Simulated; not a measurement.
**CoSi2/ZnS/CoSi2: the effect of an inserted layer**

Aim: how does a layer inserted at one face change the conductance of CoSi2/ZnS/CoSi2? Both electrodes are CoSi2 fluorite(111); the barrier is ZnS wurtzite(0001) (whole bilayers). In the first transport cell, after relaxation, the nearest pair of electrode and barrier is Si–S at 2.33 Å, along the normal, at the lower face and Si–Zn at 2.50 Å, along the normal, at the upper one. Added layers are forced onto the same net, whatever their own spacing. All share a net of side 3.79 Å, which strains the lower electrode by +0.0 % and the barrier by -1.6 %, against typed lattice constants near PBE's. The first steps treat the bulk electrodes alone.

Program: an electronic-structure code. Level of theory: PBE DFT, plane waves, PAW files, in the first sound run; inputs show where later runs differ. Results are calculated unless marked as measured.

**1. The structure**

It takes space group Fm-3m (No. 225, cubic). The conventional cell has a = 5.360 Å, b = 5.360 Å, c = 5.360 Å, α = 90.00°, β = 90.00°, γ = 90.00°. Si has 4 Co at 2.32 Å nearest. Co has 8 Si at 2.32 Å nearest. Farther neighbours are not listed.

**2. Layer spacing of the electrode**

The electrode is held to the junction's net and relaxed along the normal; its spacing is used for the ideal lead layers.

input.yaml

```yaml
crystal:
  lattice:
    - [3.79, 0.0, 0.0]
    - [-1.895, 3.2822362803, 0.0]
    - [0.0, 0.0, 9.283950671]
  atoms:
    - { symbol: Si, position: [0.0, 0.0, 0.0] }
    - { symbol: Co, position: [0.3333333333, 0.6666666667, 0.0833333333] }
    - { symbol: Si, position: [0.6666666667, 0.3333333333, 0.1666666667] }
    - { symbol: Si, position: [0.3333333333, 0.6666666667, 0.3333333333] }
    - { symbol: Co, position: [0.6666666667, 0.3333333333, 0.4166666667] }
    - { symbol: Si, position: [0.0, 0.0, 0.5] }
    - { symbol: Si, position: [0.6666666667, 0.3333333333, 0.6666666667] }
    - { symbol: Co, position: [0.0, 0.0, 0.75] }
    - { symbol: Si, position: [0.3333333333, 0.6666666667, 0.8333333333] }
kpoints:
  mp_grid: { grid: [12, 12, 3] }
scf:
  occupations: { method: fermi_dirac, width: 0.1 }
  max_iter: 150
hamiltonian:
  xc: pbe
relax:
  f_tol: 0.01
  max_steps: 40
  cell: { fix: [a, b, angles] }
```

Command:

```
> dft run input.yaml --threads 8 --pin off --max-ram 24576MiB --backend cpu --events-out ev --progress --plain --runs-dir out
```

Numbers of over 12 decimals in the logs are rounded to 6 here.

What it wrote:

```text
Engine: dft, x86_64-unknown-linux-gnu
Pseudopotentials: kind: paw
Pseudopotential: Si, paw, valence charge 4, recommended cutoff 420 eV (normal), Si.paw
Pseudopotential: Co, paw, valence charge 17, recommended cutoff 420 eV (normal), Co.paw
Functional definition: PBE
  parameter kappa = 0.804
  parameter beta = 0.066725
  exchange = pbe_x(kappa = kappa, mu = beta*pi^2/3)
  correlation = pbe_c(beta = beta)
Crystal: 9 atoms, lattice volume = 115.489 Å³
Basis set: ecut = 420 eV, 2263 PW (Γ), exchange–correlation on 54×54×128 points (8 copies of the dense FFT grid, shifted against one another)
Bands: 47, of which v1, the nominal top of the filled ones, is band 38 counted from 1 (37 counted from 0)
Symmetry: 36 space group operations
Space group: R-3m (ITA 166), of the structure as read, at distance tolerance 4.9e-5 Å
k-points: 50 of 432
Non-local potential: Si, projectors of the file, l = 0: 2, l = 1: 2, l = 2: 2
Non-local potential: Co, projectors of the file, l = 0: 3, l = 1: 2, l = 2: 3, l = 3: 1
PAW form: soft (Blöchl's): semilocal exchange-correlation on the pseudo side does not see the compensation charge
PAW one-centre angular grid: Si, 110 points (default); XC on 64 Gauss nodes
PAW one-centre angular grid: Co, 590 points (default); XC on 64 Gauss nodes
Initial density: superposition of atomic densities (neutral atoms: chi_scale 0, normalization atom), corrected by the library's trained network
Initial wavefunctions: pseudopotential atomic-orbital guess
Functional: x = pbe(κ = 0.804, μ = 0.219515), c = pbe(β = 0.066725)
SCF iter   1: F=—  HF=-19197.599381 eV  |F-HF|=—  |Δ(HF+E_count)|=         —  Δρ=5.15e-3  dr2=3.22e-2  ethr=1.77e-3  ⟨swp⟩=7.3  Hψ=9894  notcnv=0  defer=4
preconditioner: auto → Kerker (q_TF=auto, 2.539 Å⁻¹)  [metal: Δε(μ)=0.034 eV  Ē_g=7.159 eV  σ=0.100 eV  W_gap=0.08  n_scr=36 (ndim 8)  ℏωp=24.7 eV  f_vac=0.003  D(μ)=2.88/eV (n_scr^D=24)]
SCF iter   2: F=—  HF=-19197.598562 eV  |F-HF|=—  |Δ(HF+E_count)|=   8.19e-4  Δρ=3.69e-3  dr2=1.83e-2  ethr=4.30e-5  ⟨swp⟩=1.9  Hψ=3301  notcnv=0  defer=8
SCF iter   3: F=—  HF=-19197.599625 eV  |F-HF|=—  |Δ(HF+E_count)|=   1.06e-3  Δρ=4.97e-3  dr2=1.87e-2  ethr=2.44e-5  ⟨swp⟩=2.0  Hψ=3287  notcnv=0  defer=10
SCF iter   4: F=—  HF=-19197.598278 eV  |F-HF|=—  |Δ(HF+E_count)|=   1.35e-3  Δρ=2.17e-3  dr2=3.88e-3  ethr=2.44e-5  ⟨swp⟩=1.0  Hψ=2295  notcnv=0  defer=10
SCF iter   5: F=—  HF=-19197.598058 eV  |F-HF|=—  |Δ(HF+E_count)|=   2.20e-4  Δρ=9.77e-4  dr2=7.74e-4  ethr=5.17e-6  ⟨swp⟩=1.0  Hψ=2295  notcnv=0  defer=10
SCF iter   6: F=—  HF=-19197.598007 eV  |F-HF|=—  |Δ(HF+E_count)|=   5.16e-5  Δρ=1.71e-4  dr2=2.52e-5  ethr=1.03e-6  ⟨swp⟩=1.9  Hψ=2643  notcnv=0  defer=10
SCF iter   7: F=—  HF=-19197.597964 eV  |F-HF|=—  |Δ(HF+E_count)|=   4.30e-5  Δρ=5.14e-5  dr2=2.41e-6  ethr=3.35e-8  ⟨swp⟩=2.1  Hψ=3271  notcnv=0  defer=10
SCF iter   8: F=-19197.597964 eV  HF=-19197.597964 eV  |F-HF|=5.90e-8  |Δ(HF+E_count)|=   5.06e-8  Δρ=9.17e-6  dr2=6.62e-8  ethr=1.33e-10  ⟨swp⟩=3.4  Hψ=9915  notcnv=0
SCF 1 converged in 8 iterations: F = -19197.597964 eV  dr2 = 6.62e-8
  greatest PAW one-centre occupation: 1.000 electrons in one spin orbital (limit 2), on the Co atom at site 7 (counted from 0), in its partial waves of l = 0
relax step   1: F+E_penalty+E_count = -19197.59796372 eV  Δ(F+E_penalty+E_count) = +0.000e0 eV  max|allowed force component| = 1.347e-2 eV/Å  Δτ_max = 0.0000 Å  P = +0.036 GPa  Ω = 115.489 Å³  fix = [a, b, alpha, beta, gamma]  reactions: a +0.157, b +0.157 GPa  (8 SCF iters, dr2 threshold 1.00e-7 eV, accepted)
Crystal: 9 atoms, lattice volume = 115.427 Å³
Initial density: handed on by an earlier stage of this run
Initial wavefunctions: those handed on with the density
iter 1 solved again at ethr=5.57e-9 eV; its pass at ethr=3.10e-3 eV (dr2=4.18e-6 eV) is discarded
SCF iter   1: F=—  HF=-19197.598145 eV  |F-HF|=—  |Δ(HF+E_count)|=         —  Δρ=9.08e-5  dr2=4.54e-6  ethr=5.57e-9  ⟨swp⟩=3.4  Hψ=11549  notcnv=0
preconditioner: auto → Kerker (q_TF=auto, 2.539 Å⁻¹)  [metal: Δε(μ)=0.028 eV  Ē_g=7.172 eV  σ=0.100 eV  W_gap=0.07  n_scr=36 (ndim 8)  ℏωp=24.7 eV  f_vac=0.000  D(μ)=2.85/eV (n_scr^D=24)]
SCF iter   2: F=—  HF=-19197.598101 eV  |F-HF|=—  |Δ(HF+E_count)|=   4.45e-5  Δρ=4.98e-5  dr2=1.94e-6  ethr=5.57e-9  ⟨swp⟩=1.0  Hψ=2352  notcnv=0
SCF iter   3: F=—  HF=-19197.598100 eV  |F-HF|=—  |Δ(HF+E_count)|=   1.56e-7  Δρ=1.17e-5  dr2=2.02e-7  ethr=2.58e-9  ⟨swp⟩=1.2  Hψ=2604  notcnv=0
iter 4 did not close the SCF: its close was put off for the readings that it lacked (scf_convergence_deferred on its scf_iter line)
SCF iter   4: F=-19197.598100 eV  HF=-19197.598100 eV  |F-HF|=1.69e-8  |Δ(HF+E_count)|=   5.11e-9  Δρ=5.11e-6  dr2=3.76e-8  ethr=2.70e-10  ⟨swp⟩=2.2  Hψ=3471  notcnv=0
iter 5 did not close the SCF: its close was put off for the readings that it lacked (scf_convergence_deferred on its scf_iter line)
SCF iter   5: F=-19197.598100 eV  HF=-19197.598100 eV  |F-HF|=2.39e-9  |Δ(HF+E_count)|=   7.23e-9  Δρ=3.14e-6  dr2=9.50e-9  ethr=5.01e-11  ⟨swp⟩=2.0  Hψ=3330  notcnv=0
SCF iter   6: F=-19197.598100 eV  HF=-19197.598100 eV  |F-HF|=1.06e-10  |Δ(HF+E_count)|=   1.95e-9  Δρ=8.89e-7  dr2=6.35e-10  ethr=1.27e-11  ⟨swp⟩=2.0  Hψ=6823  notcnv=0
SCF 2 converged in 6 iterations: F = -19197.598100 eV  dr2 = 6.35e-10
relax step   2: F+E_penalty+E_count = -19197.59810049 eV  Δ(F+E_penalty+E_count) = -1.368e-4 eV  max|allowed force component| = 9.292e-3 eV/Å  Δτ_max = 0.0008 Å  P = +0.133 GPa  Ω = 115.427 Å³  energy of the carried Pulay correction = +2.742e-5 eV  fix = [a, b, alpha, beta, gamma]  reactions: a +0.232, b +0.232 GPa  (6 SCF iters, dr2 threshold 1.07e-7 eV, accepted)
Crystal: 9 atoms, lattice volume = 115.377 Å³
iter 1 solved again at ethr=8.70e-9 eV; its pass at ethr=3.10e-3 eV (dr2=6.53e-6 eV) is discarded
SCF iter   1: F=—  HF=-19197.598209 eV  |F-HF|=—  |Δ(HF+E_count)|=         —  Δρ=9.63e-5  dr2=6.53e-6  ethr=8.70e-9  ⟨swp⟩=2.7  Hψ=10423  notcnv=0
preconditioner: auto → Kerker (q_TF=auto, 2.539 Å⁻¹)  [metal: Δε(μ)=0.030 eV  Ē_g=7.175 eV  σ=0.100 eV  W_gap=0.07  n_scr=36 (ndim 8)  ℏωp=24.7 eV  f_vac=0.000  D(μ)=2.85/eV (n_scr^D=24)]
SCF iter   2: F=—  HF=-19197.598164 eV  |F-HF|=—  |Δ(HF+E_count)|=   4.49e-5  Δρ=5.52e-5  dr2=2.76e-6  ethr=8.70e-9  ⟨swp⟩=1.0  Hψ=2350  notcnv=0
SCF iter   3: F=—  HF=-19197.598164 eV  |F-HF|=—  |Δ(HF+E_count)|=   3.83e-7  Δρ=1.20e-5  dr2=1.52e-7  ethr=3.68e-9  ⟨swp⟩=2.3  Hψ=3394  notcnv=0
SCF iter   4: F=—  HF=-19197.598164 eV  |F-HF|=—  |Δ(HF+E_count)|=   1.17e-8  Δρ=4.20e-6  dr2=2.95e-8  ethr=2.02e-10  ⟨swp⟩=2.1  Hψ=3559  notcnv=0
iter 5 did not close the SCF: its close was put off for the readings that it lacked (scf_convergence_deferred on its scf_iter line)
SCF iter   5: F=-19197.598164 eV  HF=-19197.598164 eV  |F-HF|=5.64e-10  |Δ(HF+E_count)|=   7.15e-9  Δρ=2.64e-6  dr2=7.14e-9  ethr=3.94e-11  ⟨swp⟩=2.0  Hψ=3265  notcnv=0
SCF iter   6: F=-19197.598164 eV  HF=-19197.598164 eV  |F-HF|=4.73e-11  |Δ(HF+E_count)|=   1.92e-9  Δρ=7.39e-7  dr2=6.04e-10  ethr=9.53e-12  ⟨swp⟩=2.6  Hψ=7732  notcnv=0
SCF 3 converged in 6 iterations: F = -19197.598164 eV  dr2 = 6.04e-10
relax step   3: F+E_penalty+E_count = -19197.59816392 eV  Δ(F+E_penalty+E_count) = -6.343e-5 eV  max|allowed force component| = 1.408e-3 eV/Å  Δτ_max = 0.0011 Å  P = +0.211 GPa  Ω = 115.377 Å³  energy of the carried Pulay correction = +4.952e-5 eV  fix = [a, b, alpha, beta, gamma]  reactions: a +0.308, b +0.308 GPa  (6 SCF iters, dr2 threshold 1.05e-8 eV, accepted)
Initial wavefunctions: pseudopotential atomic-orbital guess (no wavefunctions were taken with the density)
iter 1 solved again at ethr=4.36e-6 eV; its pass at ethr=3.10e-3 eV (dr2=3.27e-3 eV) is discarded
SCF iter   1: F=—  HF=-19197.598166 eV  |F-HF|=—  |Δ(HF+E_count)|=         —  Δρ=4.34e-6  dr2=3.81e-9  ethr=4.36e-6  ⟨swp⟩=2.9  Hψ=14726  notcnv=0
eigensolver tolerance schedule: the retry pair's looser diagonalisation over-reported the residual by 857840.59 of it (diagonalisation noise at an unbounded share of the residual, at the tolerance the schedule requests for it); recorded, not acted on — ethr = c·dr2/N_el stays at c = 1.0e-1
preconditioner: auto → Kerker (q_TF=auto, 2.539 Å⁻¹)  [metal: Δε(μ)=0.029 eV  Ē_g=7.175 eV  σ=0.100 eV  W_gap=0.07  n_scr=36 (ndim 8)  ℏωp=24.7 eV  f_vac=0.000  D(μ)=2.85/eV (n_scr^D=24)]
SCF iter   2: F=—  HF=-19197.598124 eV  |F-HF|=—  |Δ(HF+E_count)|=   4.12e-5  Δρ=1.84e-6  dr2=1.79e-9  ethr=5.08e-12  ⟨swp⟩=4.0  Hψ=6949  notcnv=0
SCF iter   3: F=—  HF=-19197.598124 eV  |F-HF|=—  |Δ(HF+E_count)|=  3.64e-11  Δρ=7.55e-7  dr2=5.57e-10  ethr=2.39e-12  ⟨swp⟩=1.6  Hψ=3414  notcnv=0
SCF iter   4: F=—  HF=-19197.598124 eV  |F-HF|=—  |Δ(HF+E_count)|=  5.09e-11  Δρ=3.94e-7  dr2=1.18e-10  ethr=1.00e-12  ⟨swp⟩=2.6  Hψ=3468  notcnv=0
iter 5 did not close the SCF: its close was put off for the readings that it lacked (scf_convergence_deferred on its scf_iter line)
SCF iter   5: F=-19197.598124 eV  HF=-19197.598124 eV  |F-HF|=7.28e-12  |Δ(HF+E_count)|=  1.46e-11  Δρ=1.43e-7  dr2=3.11e-11  ethr=1.00e-12  ⟨swp⟩=1.0  Hψ=2350  notcnv=0
iter 6 did not close the SCF: its close was put off for the readings that it lacked (scf_convergence_deferred on its scf_iter line)
SCF iter   6: F=-19197.598124 eV  HF=-19197.598124 eV  |F-HF|=0.00e0  |Δ(HF+E_count)|=  1.46e-11  Δρ=9.46e-8  dr2=7.43e-12  ethr=1.00e-12  ⟨swp⟩=1.0  Hψ=2350  notcnv=0
iter 7 did not close the SCF: its close was put off for the readings that it lacked (scf_convergence_deferred on its scf_iter line)
SCF iter   7: F=-19197.598124 eV  HF=-19197.598124 eV  |F-HF|=3.64e-12  |Δ(HF+E_count)|=  3.64e-12  Δρ=3.53e-8  dr2=1.11e-12  ethr=1.00e-12  ⟨swp⟩=1.0  Hψ=2350  notcnv=0
iter 8 did not close the SCF: its close was put off for the readings that it lacked (scf_convergence_deferred on its scf_iter line)
SCF iter   8: F=-19197.598124 eV  HF=-19197.598124 eV  |F-HF|=0.00e0  |Δ(HF+E_count)|=    0.00e0  Δρ=1.29e-8  dr2=1.37e-13  ethr=1.00e-12  ⟨swp⟩=1.0  Hψ=2350  notcnv=0
SCF iter   9: F=-19197.598124 eV  HF=-19197.598124 eV  |F-HF|=0.00e0  |Δ(HF+E_count)|=  3.64e-12  Δρ=3.93e-9  dr2=1.12e-14  ethr=1.00e-12  ⟨swp⟩=1.0  Hψ=4900  notcnv=0
SCF 4 converged in 9 iterations: F = -19197.598124 eV  dr2 = 1.12e-14
relax step   4: F+E_penalty+E_count = -19197.59812448 eV  Δ(F+E_penalty+E_count) = +3.944e-5 eV  max|allowed force component| = 1.412e-3 eV/Å  Δτ_max = 0.0000 Å  P = +0.211 GPa  Ω = 115.377 Å³  fix = [a, b, alpha, beta, gamma]  reactions: a +0.308, b +0.308 GPa  stress off target by 1.65e-2 GPa on what of the cell is left free  SCF on the basis re-selected at this cell (its energy is not comparable with the rows above)  (9 SCF iters)
basis re-selected at this cell: Δ(F+E_penalty+E_count) = +3.944e-5 eV, ΔP = -0.001 GPa vs the last step (what re-selecting the basis moved, of the pressure what is left beyond the Pulay correction that the steps carried, after the strain that the cell walked since its last selection, with what the two solves' SCF thresholds leave and, on support functions, any second-order correction that the steps lacked; it is no m [...]
SCF converged after 9 iterations
Free energy (F): -19197.598124 eV
Harris-Foulkes:  -19197.598124 eV  (|F-HF|=0.00e0)
Internal energy: -19197.500720 eV  (E = F + TS)
E sigma→0 (E₀):  -19197.549422 eV
Entropy (-TS):   -0.097404 eV (-10.823 meV/atom)
Fermi energy:    12.858933 eV
--- Per-component energies (eV) ---
  E_band       = -853.648266
  E_kinetic    = 1642.316530
  E_local      = -12292.665987  (includes V_loc(G=0)·N_el)
  E_nonlocal   = 1503.684764
  E_hartree    = 5348.254324
  E_xc         = -822.203583
  E_vxc        = -915.638006  (∫ρ·V_xc dr)
  E_paw        = -7624.287515  (= ΣΔE_a)
  E_vpaw       = -1487.854682  (= ΣTr[D̂ρ^β])
  E_aug_tail   = 0.000468  (compensation charges beyond the density's cutoff)
  E_ewald      = -6952.599721
  E_smearing   = -0.097404  (= −TS)
  E_closure    = 0.000000  (closes the sum)
  Σ components = -19197.598124   (vs F -19197.598124, Δ=0.00e0)
--- Forces (eV/Å), atoms counted from 1 ---
  atom   1  Si    -0.00000000    -0.00000000     0.00141218
  atom   2  Co     0.00000000    -0.00000000     0.00000000
  atom   3  Si     0.00000000     0.00000000    -0.00141218
  atom   4  Si     0.00000000    -0.00000000     0.00141218
  atom   5  Co    -0.00000000    -0.00000000    -0.00000000
  atom   6  Si     0.00000000     0.00000000    -0.00141218
  atom   7  Si    -0.00000000    -0.00000000     0.00141218
  atom   8  Co     0.00000000     0.00000000     0.00000000
  atom   9  Si     0.00000000     0.00000000    -0.00141218
  max |Σ_I F_I| component: 5.55e-17 eV/Å
--- Stress (GPa, compression-positive) ---
        0.307722       0.000000      -0.000000
       -0.000000       0.307722      -0.000000
        0.000000      -0.000000       0.016479
  P = ⅓ Tr σ = 0.2106 GPa (2.106 kbar)
--- Relaxed structure (3 steps of the walk, 3 accepted, 1 SCFs on fresh bases) ---
  F+E_penalty+E_count = -19197.59812448 eV   max|allowed force component| = 1.412e-3 eV/Å   (the final SCF, on the basis selected at the relaxed cell)
  cell:  # Å, volume = 115.3769 Å³
    - [3.790000, 0, 0]
    - [-1.895000, 3.282236, 0]
    - [0, 0, 9.274914]
  atoms:
    - { symbol: Si, position: [0, 0, 0.00020346] }
    - { symbol: Co, position: [0.333333, 0.666667, 0.083333] }
    - { symbol: Si, position: [0.666667, 0.333333, 0.166463] }
    - { symbol: Si, position: [0.333333, 0.666667, 0.333537] }
    - { symbol: Co, position: [0.666667, 0.333333, 0.416667] }
    - { symbol: Si, position: [0, 0, 0.499797] }
    - { symbol: Si, position: [0.666667, 0.333333, 0.666870] }
    - { symbol: Co, position: [0, 0, 0.750000] }
    - { symbol: Si, position: [0.333333, 0.666667, 0.833130] }
```

Run time: 14 s. Hardware: 8 threads of Intel Xeon Platinum 8259CL at 2.50GHz (Skylake/Cascade Lake), shared host; peak memory 0.81 GiB; 99 s of CPU time.

This run has no spin polarisation, although Co can carry a moment.

Little changed from the start: no atom moved by 0.005 Å and no cell edge by 0.1 %.

This step gave:

```yaml
free_energy: -19197.5981 eV
fermi_energy: 12.86 eV
pressure: 0.2106 GPa
```

(Continued in part 2 of 6.)

[Logs are printed without paths, hosts, clocks, repeated set-up lines and the standing remarks that a program may print on its own settings, such as how far it seeks lower states.]

[Hosts, paths, dates, database ids (printed as entryN), source tags and the programs' standing remarks are cut or masked in the printed files.]
